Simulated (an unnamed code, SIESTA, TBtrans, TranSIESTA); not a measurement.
# Transport through Pb(111) with the stacking steps - - - -, part 2 of 4

Aim: how much does the transmission of Pb(111) with the stacking steps - - - - hang on the level of theory, and what does each level cost? The current runs along the third cell vector; the first and last atoms are layers of the leads.

SIESTA 5.4.2, TranSIESTA 5.4.2, TBtrans 5.4.2 and the unnamed code; PBE, numerical atomic orbitals (DZP), PseudoDojo norm-conserving files converted to PSML; other levels are named step by step (the session's first sound run).

So far. Step 2 (One principal layer of the lead): SIESTA lists orbital radii in bohr. The longest on the lead's atoms, 7.64 bohr, is 4.04 Å, so two such orbitals overlap up to 8.09 Å; the nearest atoms of layers two apart are 11.80 Å apart. The projectors of the pseudopotentials let the Hamiltonian reach a little farther than the overlap. Step 3 (Self-consistent junction, 0 V, case PBE, DZP): The open region is not held to a fixed charge; it ends 5.8e-5 electron over neutrality, which is small.

## Step 4: Transmission at zero bias, case PBE, DZP

This step: PBE, numerical atomic orbitals (DZP), PseudoDojo norm-conserving files converted to PSML; open system by non-equilibrium Green functions (TBtrans 5.4.2).

T(E) comes from the Green function of the saved Hamiltonian with both leads attached, energy by energy.

Input file TBT.fdf:

```
TS.Voltage 0 eV
%block TBT.k
  14 0 0 0.0
  0 14 0 0.0
  0 0 1 0.0
%endblock TBT.k
%block TBT.Contour.line
  from -1.02 eV to 1.02 eV
  delta 0.04 eV
  method mid-rule
%endblock TBT.Contour.line
TBT.T.Bulk true
TBT.DOS.Gf true
TBT.T.Eig 0
TBT.Elecs.Eta 0.0001 eV
%include DEV.fdf
```

Started as:

```
$ OMP_NUM_THREADS=1 mpirun -n 4 tbtrans TBT.fdf > dzp.tbt0.out
```

Numbers of over 12 decimals in the logs are rounded to 6 here.

What it wrote:

```text
[set-up: chosen lines alone; mixer, timer, moment and ruler lines and repeats of a warning are left out throughout]
                           *  WELCOME TO TBtrans  *
reinit: Reading from file TBT.fdf
reinit: System Label: DEV
tbt: Number of transport k-points = 100
tbt: Electronic temperature (reference)             =  300.0000 K
tbt: No applied bias
tbt:           >> Electrodes <<
tbt: >> Left
tbt:   Chemical shift                               =    0.000000 eV
tbt:   Electronic temperature                       =  300.000000 K
tbt:   Electrode self-energy imaginary Eta          =  0.1000E-03 eV
tbt: >> Right
tbt:   Chemical shift                               =    0.000000 eV
tbt:   Electronic temperature                       =  300.000000 K
tbt:   Electrode self-energy imaginary Eta          =  0.1000E-03 eV
ts:              >> TBtrans contour <<
 Left principal cell is perfect!
 Right principal cell is perfect!
Region (11): [A]-device
  [ 4 -- 14 ]
  [ 1 -- 3 ]
  [ 4 -- 5 ]
  [ 15 -- 17 ]
  [ 13 -- 14 ]
Region (6): [TRI] device region
tbt: Estimated file size of DEV.TBT.nc: 6.019 MB
[...]
Currents (ensure entire Fermi function window):
Left -> Right, V [V] / I [A]:  0.00000     V /  0.00000     A
Left -> Right, V [V] / P [W]:  0.00000     V /  0.00000     W
```

This step gave:

- transmission at the Fermi level: 1.060
- open channels of the lead: 1.229
- conductance: 1.065 G₀
- conductance per area: 7.53e14 S/m²

One spin. Table of transmission by energy, zero at the Fermi level:

energy (eV), transmission and a bar from the least value:
```
   -1.000       0.94 
   -0.960       0.95 #
   -0.880       0.96 ##
   -0.840       0.96 ##
   -0.800       0.96 ##
   -0.720       1.04 #########
   -0.680       1.07 ############
   -0.640       1.14 #################
   -0.560       1.14 ##################
   -0.520       1.12 ################
   -0.440       1.03 ########
   -0.400       1.02 #######
   -0.360       1.01 #######
   -0.280       0.94 
   -0.240       0.96 ##
   -0.200       0.97 ###
   -0.120       1.00 ######
   -0.080       1.04 #########
   -0.040       1.05 ##########
    0.000       1.06 ###########
    0.040       1.09 #############
    0.080       1.10 ##############
    0.120       1.08 ############
    0.200       1.09 #############
    0.240       1.12 ################
    0.280       1.12 ################
    0.360       1.18 #####################
    0.400       1.20 #######################
    0.440       1.23 #########################
    0.480       1.24 ###########################
    0.520       1.24 ###########################
    0.560       1.23 #########################
    0.640       1.16 ###################
    0.680       1.09 #############
    0.720       1.07 ############
    0.800       1.11 ###############
    0.840       1.16 ###################
    0.880       1.24 ##########################
    0.960       1.27 #############################
    1.000       1.28 ##############################
```

At the mean Fermi level; k in fractions of b1, b2. Transmission by k, the first 40 of 100 rows:

```
      k1         k2    weight         t
 -0.4286  -4.38e-18    0.0102    0.9999
 -0.3571   3.06e-17    0.0102     1.915
 -0.2857  -3.45e-18    0.0102     1.977
 -0.2143  -2.19e-18    0.0102    0.9937
 -0.1429  -1.73e-18    0.0102    0.9999
-0.07143  -8.63e-19    0.0102    0.9999
       0          0  0.005102    0.9999
     0.5  -2.40e-18  0.005102  1.36e-10
 -0.4286    0.07143    0.0102    0.9571
 -0.3571    0.07143    0.0102    0.9991
 -0.2857    0.07143    0.0102     1.976
 -0.2143    0.07143    0.0102    0.9985
 -0.1429    0.07143    0.0102    0.9997
-0.07143    0.07143    0.0102    0.9999
       0    0.07143    0.0102    0.9999
 0.07143    0.07143    0.0102    0.9999
  0.1429    0.07143    0.0102    0.9999
  0.2143    0.07143    0.0102    0.9997
  0.2857    0.07143    0.0102    0.9972
  0.3571    0.07143    0.0102     1.976
  0.4286    0.07143    0.0102    0.9991
     0.5    0.07143    0.0102    0.9571
 -0.4286     0.1429    0.0102   3.52e-9
 -0.3571     0.1429    0.0102    0.9997
 -0.2857     0.1429    0.0102    0.9999
 -0.2143     0.1429    0.0102     1.828
 -0.1429     0.1429    0.0102    0.9874
-0.07143     0.1429    0.0102    0.9997
       0     0.1429    0.0102    0.9999
 0.07143     0.1429    0.0102    0.9999
  0.1429     0.1429    0.0102    0.9999
  0.2143     0.1429    0.0102    0.9997
  0.2857     0.1429    0.0102    0.9874
  0.3571     0.1429    0.0102     1.828
  0.4286     0.1429    0.0102    0.9999
     0.5     0.1429    0.0102    0.9997
 -0.4286     0.2143    0.0102    0.8369
 -0.3571     0.2143    0.0102    0.8369
 -0.2857     0.2143    0.0102   0.08245
 -0.2143     0.2143    0.0102    0.5999
```

Mulliken DOS an atom, one spin over height of the atomic layer and energy from the Fermi level.

Values in states/eV, 22 rows by 11 columns, each cell a mean:
```
0.32 0.31 0.30 0.31 0.32 0.31 0.30 0.31 0.32 0.31 0.33
0.32 0.29 0.29 0.29 0.30 0.29 0.29 0.29 0.32 0.30 0.33
0.30 0.29 0.27 0.26 0.28 0.26 0.27 0.29 0.30 0.29 0.33
0.30 0.28 0.27 0.25 0.24 0.25 0.27 0.28 0.29 0.28 0.29
0.30 0.29 0.31 0.29 0.26 0.29 0.31 0.29 0.29 0.30 0.30
0.29 0.31 0.30 0.30 0.26 0.30 0.30 0.31 0.29 0.30 0.30
0.26 0.28 0.25 0.28 0.25 0.28 0.25 0.28 0.26 0.29 0.27
0.23 0.25 0.24 0.24 0.23 0.24 0.24 0.25 0.23 0.25 0.23
0.24 0.23 0.25 0.23 0.26 0.23 0.25 0.23 0.24 0.24 0.23
0.22 0.22 0.22 0.21 0.21 0.21 0.22 0.22 0.22 0.23 0.24
0.25 0.27 0.28 0.25 0.23 0.25 0.28 0.27 0.25 0.25 0.28
0.22 0.24 0.23 0.21 0.21 0.21 0.23 0.24 0.23 0.22 0.24
0.20 0.21 0.20 0.19 0.19 0.19 0.20 0.21 0.20 0.21 0.22
0.20 0.21 0.20 0.18 0.19 0.18 0.20 0.21 0.20 0.20 0.20
0.32 0.33 0.43 0.49 0.29 0.49 0.43 0.33 0.33 0.30 0.29
0.29 0.31 0.31 0.32 0.28 0.32 0.31 0.31 0.30 0.29 0.27
0.28 0.30 0.27 0.29 0.31 0.29 0.27 0.30 0.29 0.29 0.29
0.36 0.40 0.38 0.44 0.38 0.43 0.39 0.40 0.37 0.37 0.35
0.27 0.28 0.28 0.31 0.28 0.31 0.28 0.28 0.28 0.29 0.27
0.19 0.19 0.19 0.19 0.19 0.19 0.19 0.19 0.20 0.20 0.19
0.19 0.19 0.18 0.18 0.19 0.18 0.18 0.19 0.20 0.19 0.19
0.19 0.20 0.18 0.18 0.19 0.18 0.18 0.20 0.20 0.19 0.19
```
Columns: height of the atomic layer (Å) from 10.2 to 39.2; rows upwards: energy from the Fermi level (eV) from -1 to 1.

One spin. Table of open channels of the lead by energy, zero at the Fermi level:

```
energy (eV)  open channels of the lead
     -1.000                       1.05
     -0.920                       1.05
     -0.800                       1.05
     -0.720                       1.14
     -0.600                       1.23
     -0.520                       1.29
     -0.440                       1.26
     -0.320                       1.26
     -0.240                       1.17
     -0.160                       1.17
     -0.040                       1.23
      0.000                       1.23
      0.040                       1.29
      0.160                       1.26
      0.240                       1.26
      0.320                       1.26
      0.440                       1.38
      0.520                       1.44
      0.600                       1.38
      0.720                       1.32
      0.800                       1.41
      0.920                       1.48
      1.000                       1.54
```

One spin; device region. Density of states, device against energy, zero at the Fermi level; read off at these points:

```
energy (eV)  density of states, device (states/eV)
     -1.000                                   2.10
     -0.920                                   2.06
     -0.800                                   2.07
     -0.720                                   2.76
     -0.600                                   5.34
     -0.520                                   3.23
     -0.440                                   2.93
     -0.360                                   6.90
     -0.320                                   2.81
     -0.240                                   2.17
     -0.160                                   2.11
     -0.040                                   2.30
      0.000                                   3.04
      0.040                                   2.69
      0.160                                   2.33
      0.240                                   2.55
      0.320                                   2.54
      0.440                                   3.02
      0.520                                   3.19
      0.560                                   3.39
      0.600                                   3.15
      0.720                                   3.01
      0.800                                   3.20
      0.920                                   3.41
      0.960                                   3.54
      1.000                                   3.30
```

The conductance is 1.06 G0. By hand: With G0 = 2e²/h = 77.48 µS, G = 1.06 × 77.48 µS = 82.5 µS, a resistance of 12.1 kΩ a cell. Per area that is a resistance of 0.00133 Ω µm², or 0.195 fΩ m² once the contact resistance of the lead's 1.248 channels (thermal mean) is taken off.

## Step 5: The same cell by plane waves

This step: PBE, plane waves with PAW; transmission by layers (unnamed code).

Plane waves have no basis tied to the atoms, so this run checks the orbital bases from outside. It uses PAW potentials and a periodic cell whose end atoms stand for the leads. Level: PBE, plane waves with PAW; transmission by layers.

Input file input.yaml:

```yaml
crystal:
  lattice:
    - [3.5567471094, 0.0, 0.0]
    - [1.7783735547, 3.0802333515, 0.0]
    - [0.0, 0.0, 49.3692215184]
  atoms:
    - { symbol: Pb, position: [0.0, 0.0, 0.0294117647] }
    - { symbol: Pb, position: [0.333333333, 0.333333333, 0.0882352941] }
    - { symbol: Pb, position: [0.666666667, 0.666666667, 0.1470588235] }
    - { symbol: Pb, position: [0.0, 0.0, 0.2058823529] }
    - { symbol: Pb, position: [0.333333333, 0.333333333, 0.2647058824] }
    - { symbol: Pb, position: [0.666666667, 0.666666667, 0.3235294118] }
    - { symbol: Pb, position: [0.333333333, 0.333333333, 0.3823529412] }
    - { symbol: Pb, position: [0.0, 0.0, 0.4411764706] }
    - { symbol: Pb, position: [0.666666667, 0.666666667, 0.5] }
    - { symbol: Pb, position: [0.333333333, 0.333333333, 0.5588235294] }
    - { symbol: Pb, position: [0.666666667, 0.666666667, 0.6176470588] }
    - { symbol: Pb, position: [0.0, 0.0, 0.6764705882] }
    - { symbol: Pb, position: [0.333333333, 0.333333333, 0.7352941176] }
    - { symbol: Pb, position: [0.666666667, 0.666666667, 0.7941176471] }
    - { symbol: Pb, position: [0.0, 0.0, 0.8529411765] }
    - { symbol: Pb, position: [0.333333333, 0.333333333, 0.9117647059] }
    - { symbol: Pb, position: [0.666666667, 0.666666667, 0.9705882353] }
kpoints:
  mp_grid: { grid: [8, 8, 1] }
hamiltonian:
  xc: pbe
scf:
  occupations: { method: fermi_dirac, width: 0.05 }
output:
  transmission: { leads: [[0, 3]], e_range: [-1.0, 1.0], de: 0.04, kmesh: [14, 14] }
  write_potential: true
  write_density: true
  volumetric_format: npy
```

Started as:

```
$ dft run input.yaml --threads 4 --pin off --max-ram 7168MiB --backend cpu --events-out ev --progress --plain --runs-dir out
```

What it wrote:

```text
Engine: dft, aarch64-unknown-linux-gnu
Pseudopotentials: kind: paw
Pseudopotential: Pb, paw, valence charge 14, recommended cutoff 420 eV (normal), Pb.paw
Functional definition: PBE
  parameter kappa = 0.804
  parameter beta = 0.066725
  exchange = pbe_x(kappa = kappa, mu = beta*pi^2/3)
  correlation = pbe_c(beta = beta)
Crystal: 17 atoms, lattice volume = 540.870 Å³
Basis set: ecut = 420 eV, 10419 PW (Γ)
Bands: 143, of which v1, the nominal top of the filled ones, is band 119 counted from 1 (118 counted from 0)
Symmetry: 12 space group operations
Space group: P-3m1 (ITA 164), of the structure as read, at distance tolerance 8.1e-5 Å
k-points: 10 of 64
Non-local potential: Pb, projectors of the file, l = 0: 2, l = 1: 2, l = 2: 2, l = 3: 2
PAW form: soft (Blöchl's): semilocal exchange-correlation on the pseudo side does not see the compensation charge
PAW one-centre angular grid: Pb, 590 points (default); XC on 64 Gauss nodes
Initial density: superposition of atomic densities (neutral atoms: chi_scale 0, normalization atom), corrected by the library's trained network
Initial wavefunctions: pseudopotential atomic-orbital guess
Functional: x = pbe(κ = 0.804, μ = 0.219515), c = pbe(β = 0.066725)
SCF iter   1: F=—  HF=-202409.171933 eV  |F-HF|=—  |Δ(HF+E_count)|=         —  Δρ=6.34e-4  dr2=1.19e-2  ethr=1.77e-3  ⟨swp⟩=7.4  Hψ=6331  notcnv=0  defer=14
preconditioner: auto → Kerker (q_TF=auto, 2.379 Å⁻¹)  [metal: Δε(μ)=0.050 eV  Ē_g=15.918 eV  σ=0.050 eV  W_gap=0.23  n_scr=150 (ndim 8)  ℏωp=24.6 eV  f_vac=0.000  D(μ)=7.68/eV (n_scr^D=24)]
SCF iter   2: F=—  HF=-202409.176595 eV  |F-HF|=—  |Δ(HF+E_count)|=   4.66e-3  Δρ=4.35e-4  dr2=6.88e-3  ethr=5.00e-6  ⟨swp⟩=2.3  Hψ=2682  notcnv=0  defer=30
SCF iter   3: F=—  HF=-202409.176832 eV  |F-HF|=—  |Δ(HF+E_count)|=   2.37e-4  Δρ=1.17e-4  dr2=3.71e-4  ethr=2.89e-6  ⟨swp⟩=1.4  Hψ=1337  notcnv=0  defer=30
SCF iter   4: F=—  HF=-202409.176822 eV  |F-HF|=—  |Δ(HF+E_count)|=   9.71e-6  Δρ=6.39e-5  dr2=1.20e-4  ethr=1.56e-7  ⟨swp⟩=1.4  Hψ=1449  notcnv=0  defer=30
SCF iter   5: F=—  HF=-202409.176821 eV  |F-HF|=—  |Δ(HF+E_count)|=   9.02e-7  Δρ=9.92e-6  dr2=3.49e-6  ethr=5.06e-8  ⟨swp⟩=1.4  Hψ=1327  notcnv=0  defer=30
SCF iter   6: F=—  HF=-202409.176924 eV  |F-HF|=—  |Δ(HF+E_count)|=   1.03e-4  Δρ=6.76e-6  dr2=1.25e-6  ethr=1.46e-9  ⟨swp⟩=2.0  Hψ=1592  notcnv=0  defer=30
SCF iter   7: F=—  HF=-202409.176924 eV  |F-HF|=—  |Δ(HF+E_count)|=   1.66e-8  Δρ=1.51e-6  dr2=1.05e-7  ethr=5.26e-10  ⟨swp⟩=1.0  Hψ=1323  notcnv=0  defer=30
SCF iter   8: F=-202409.176924 eV  HF=-202409.176924 eV  |F-HF|=6.00e-9  |Δ(HF+E_count)|=   2.33e-9  Δρ=6.90e-7  dr2=9.37e-9  ethr=4.20e-11  ⟨swp⟩=8.9  Hψ=5075  notcnv=0
SCF 1 converged in 8 iterations: F = -202409.176924 eV  dr2 = 9.37e-9
  greatest PAW one-centre occupation: 0.978 electrons in one spin orbital (limit 2), on the Pb atom at site 7 (counted from 0), in its partial waves of l = 2
transmission: 151 of 1488 steps passed
transmission: 299 of 1488 steps passed
[...]
transmission: 1488 of 1488 steps passed
SCF converged after 8 iterations
Free energy (F): -202409.176924 eV
Harris-Foulkes:  -202409.176924 eV  (|F-HF|=6.00e-9)
Internal energy: -202409.113520 eV  (E = F + TS)
E sigma→0 (E₀):  -202409.145222 eV
Entropy (-TS):   -0.063404 eV (-3.730 meV/atom)
Fermi energy:    10.265444 eV
--- Per-component energies (eV) ---
  E_band       = -781.661211
  E_kinetic    = 4902.772793
  E_local      = -17797.882684  (includes V_loc(G=0)·N_el)
  E_nonlocal   = 5941.808634
  E_hartree    = 7053.230810
  E_xc         = -3750.107236
  E_vxc        = -2248.002688  (∫ρ·V_xc dr)
  E_paw        = -176892.245636  (= ΣΔE_a)
  E_vpaw       = -5686.825091  (= ΣTr[D̂ρ^β])
  E_aug_tail   = 0.000817  (compensation charges beyond the density's cutoff)
  E_ewald      = -21866.691018
  E_smearing   = -0.063404  (= −TS)
  E_closure    = -0.000000  (closes the sum)
  Σ components = -202409.176924   (vs F -202409.176924, Δ=0.00e0)
--- Band table (eV; the first three rows and the last of 10) ---
  k-point 0: bands = [... 115 lower, 14.8602, 15.5932, 15.5932, 15.5989, 15.5989, 15.6889, 15.6889, 15.6896, ... 20 higher]
  k-point 1: bands = [... 115 lower, 13.2915, 13.4145, 13.4292, 13.6710, 13.6856, 13.9337, 13.9997, 14.1836, ... 20 higher]
  k-point 2: bands = [... 115 lower, 10.5721, 10.8918, 11.0215, 11.0418, 11.4403, 11.5476, 11.6743, 11.9495, ... 20 higher]
  k-point 9: bands = [... 115 lower, 8.3685, 8.4278, 8.5914, 8.5924, 9.1538, 9.3017, 9.3338, 9.4023, ... 20 higher]
--- Transmission ---
  basis      : 91 plane waves across, 62 finite elements along
  points     : 24, standing for a mesh of 14 x 14
  energies   : 51 from -1.000000 to 1.000000 eV about the Fermi level, 0.040000 eV apart; the leads are filled to 0.000000 eV, and channels, transmission and decay are at 0.000000 eV
  crystal 0  : Pb3, at the sites [0, 3], period 8.7122 Å, over 40.66 Å; its Hamiltonian steps by up to 19.2 meV
    offset         : up to 0.0000 Å between an atom of the period and one for which it stands
    channels       : 1.229592e0 a spin
    conductance    : none, the energies end too early or step too widely for 300 K: set another output.transmission.e_range or a lower de, or, where they end at an eighth of basis.ecutwfc, a higher one
    slowest decay  : 0.0852 /Å at (-0.4286, 0.1429)
  junction   : crystal 0 to crystal 0, -2.90 to 37.75 Å
    transmission   : 1.051716e0 a spin
    conductance    : none, the energies end too early or step too widely for 300 K: set another output.transmission.e_range or a lower de, or, where they end at an eighth of basis.ecutwfc, a higher one
```

It took 73 s on 4 threads; peak memory 1.9 GiB; 4.7 min of CPU time.

The column dr2 measures how far the density is from self-consistency, as an energy; F and HF (Harris–Foulkes) agree once it is small.

This step gave:

```yaml
free_energy: -202409.1769 eV
transmission_at_the_fermi_level: 1.052
```

One spin. Table of transmission by energy, zero at the Fermi level:

energy (eV), transmission and a bar from the least value:
```
   -1.000       0.93 
   -0.920       0.95 ##
   -0.800       0.96 ###
   -0.720       0.97 ####
   -0.600       1.12 #################
   -0.520       1.13 #################
   -0.440       1.05 ###########
   -0.320       1.00 #######
   -0.240       0.93 
   -0.160       0.97 ####
   -0.040       1.04 ##########
    0.000       1.05 ###########
    0.040       1.06 ###########
    0.160       1.08 #############
    0.240       1.11 ###############
    0.320       1.14 ##################
    0.440       1.21 #########################
    0.520       1.23 ##########################
    0.600       1.18 #####################
    0.720       1.07 #############
    0.800       1.10 ###############
    0.920       1.25 ############################
    1.000       1.28 ##############################
```

One spin. Open channels of the lead against energy, zero at the Fermi level:

```
energy (eV)  open channels of the lead
     -1.000                       1.05
     -0.920                       1.05
     -0.880                       1.05
     -0.800                       1.05
     -0.720                       1.05
     -0.640                       1.20
     -0.600                       1.23
     -0.520                       1.29
     -0.440                       1.29
     -0.360                       1.26
     -0.320                       1.26
     -0.240                       1.11
     -0.160                       1.17
     -0.120                       1.17
     -0.040                       1.23
      0.000                       1.23
      0.040                       1.23
      0.120                       1.29
      0.160                       1.26
      0.240                       1.26
      0.320                       1.26
      0.360                       1.35
      0.440                       1.38
      0.520                       1.44
      0.600                       1.38
      0.640                       1.38
      0.720                       1.32
      0.800                       1.44
      0.880                       1.47
      0.920                       1.47
      1.000                       1.54
```

The transmission at the Fermi level is 1.05.

At the Fermi level the transmission is 1.05.

(Continued in part 3 of 4.)

[Logs are printed without paths, hosts, clocks, repeated set-up lines and the standing remarks that a program may print on its own settings, such as how far it seeks lower states.]

[Hosts, paths, dates, database ids (printed as entryN), source tags and the programs' standing remarks are cut or masked in the printed files.]

[The hand estimate by Mott's formula is printed only where it lies within 25 % of the full integral.]
